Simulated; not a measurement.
## Structural relaxation of random wurtzite alloy of AlN and GaN (72 atoms)

The cell holds 72 atoms: 32 Al, 36 N and 4 Ga. Cell: a = 9.445 Å, b = 9.445 Å, c = 10.032 Å, α = 90.0°, β = 90.0°, γ = 120.0°. It derives from AlN (wurtzite) and GaN, repeated 3×3×2. wurtzite AlN, 3 x 3 x 2 conventional cells, 4 of 36 Al sites given to Ga at random (x = 0.111), lattice by Vegard's rule (a = 3.121 A, c = 5.005 A), displaced by a Gaussian of 0.02 A; then relaxed.

```
method                                           : Kohn-Sham DFT, PBE, PAW (set soft_2), plane waves
program                                          : unnamed code
settings of one run                              : cutoff 420 eV, 1×1×1 k-mesh, fixed occupations
cost                                             : 4 runs, 45 s in all on 4 threads of Arm Neoverse V1, shared host (the runs of this entry)
notes                                            : One k-point samples the zone, so gaps and level spacings can miss the band edges. The host structure and its lattice constant were typed by rule, without a check against the phase diagram. Only the Γ point is sampled, in a cell whose shortest periodic width is 8 Å.
energy change in the relaxation                  : -21.04 meV/atom
r.m.s. displacement                              : 0.045 Å
largest displacement                             : 0.099 Å
free energy per atom                             : -642.2796 eV/atom
density                                          : 3.528 g/cm³
pressure                                         : 0.001847 GPa
r.m.s. force component                           : 0.00072 eV/Å
spacing of highest filled and lowest empty level : 3.638 eV
wall time of the 3 DFT runs                      : 44 s
```

Relaxation lowers the energy by 21.0 meV/atom and moves atoms by 0.045 Å r.m.s.; the r.m.s. force component goes from 0.54 to 7.2e-4 eV/Å, the pressure goes from 4.6 to 0.0018 GPa, and the gap from 3.84 to 3.64 eV. Displacements are taken in the final cell, so they leave out its strain. By the final cutoffs no bond was broken or made. The cell grew by 2.0 % in volume.

[Logs are printed without paths, hosts, clocks, repeated set-up lines and the standing remarks that a program may print on its own settings, such as how far it seeks lower states.]

[Hosts, paths, dates, database ids (printed as entryN), source tags and the programs' standing remarks are cut or masked in the printed files.]
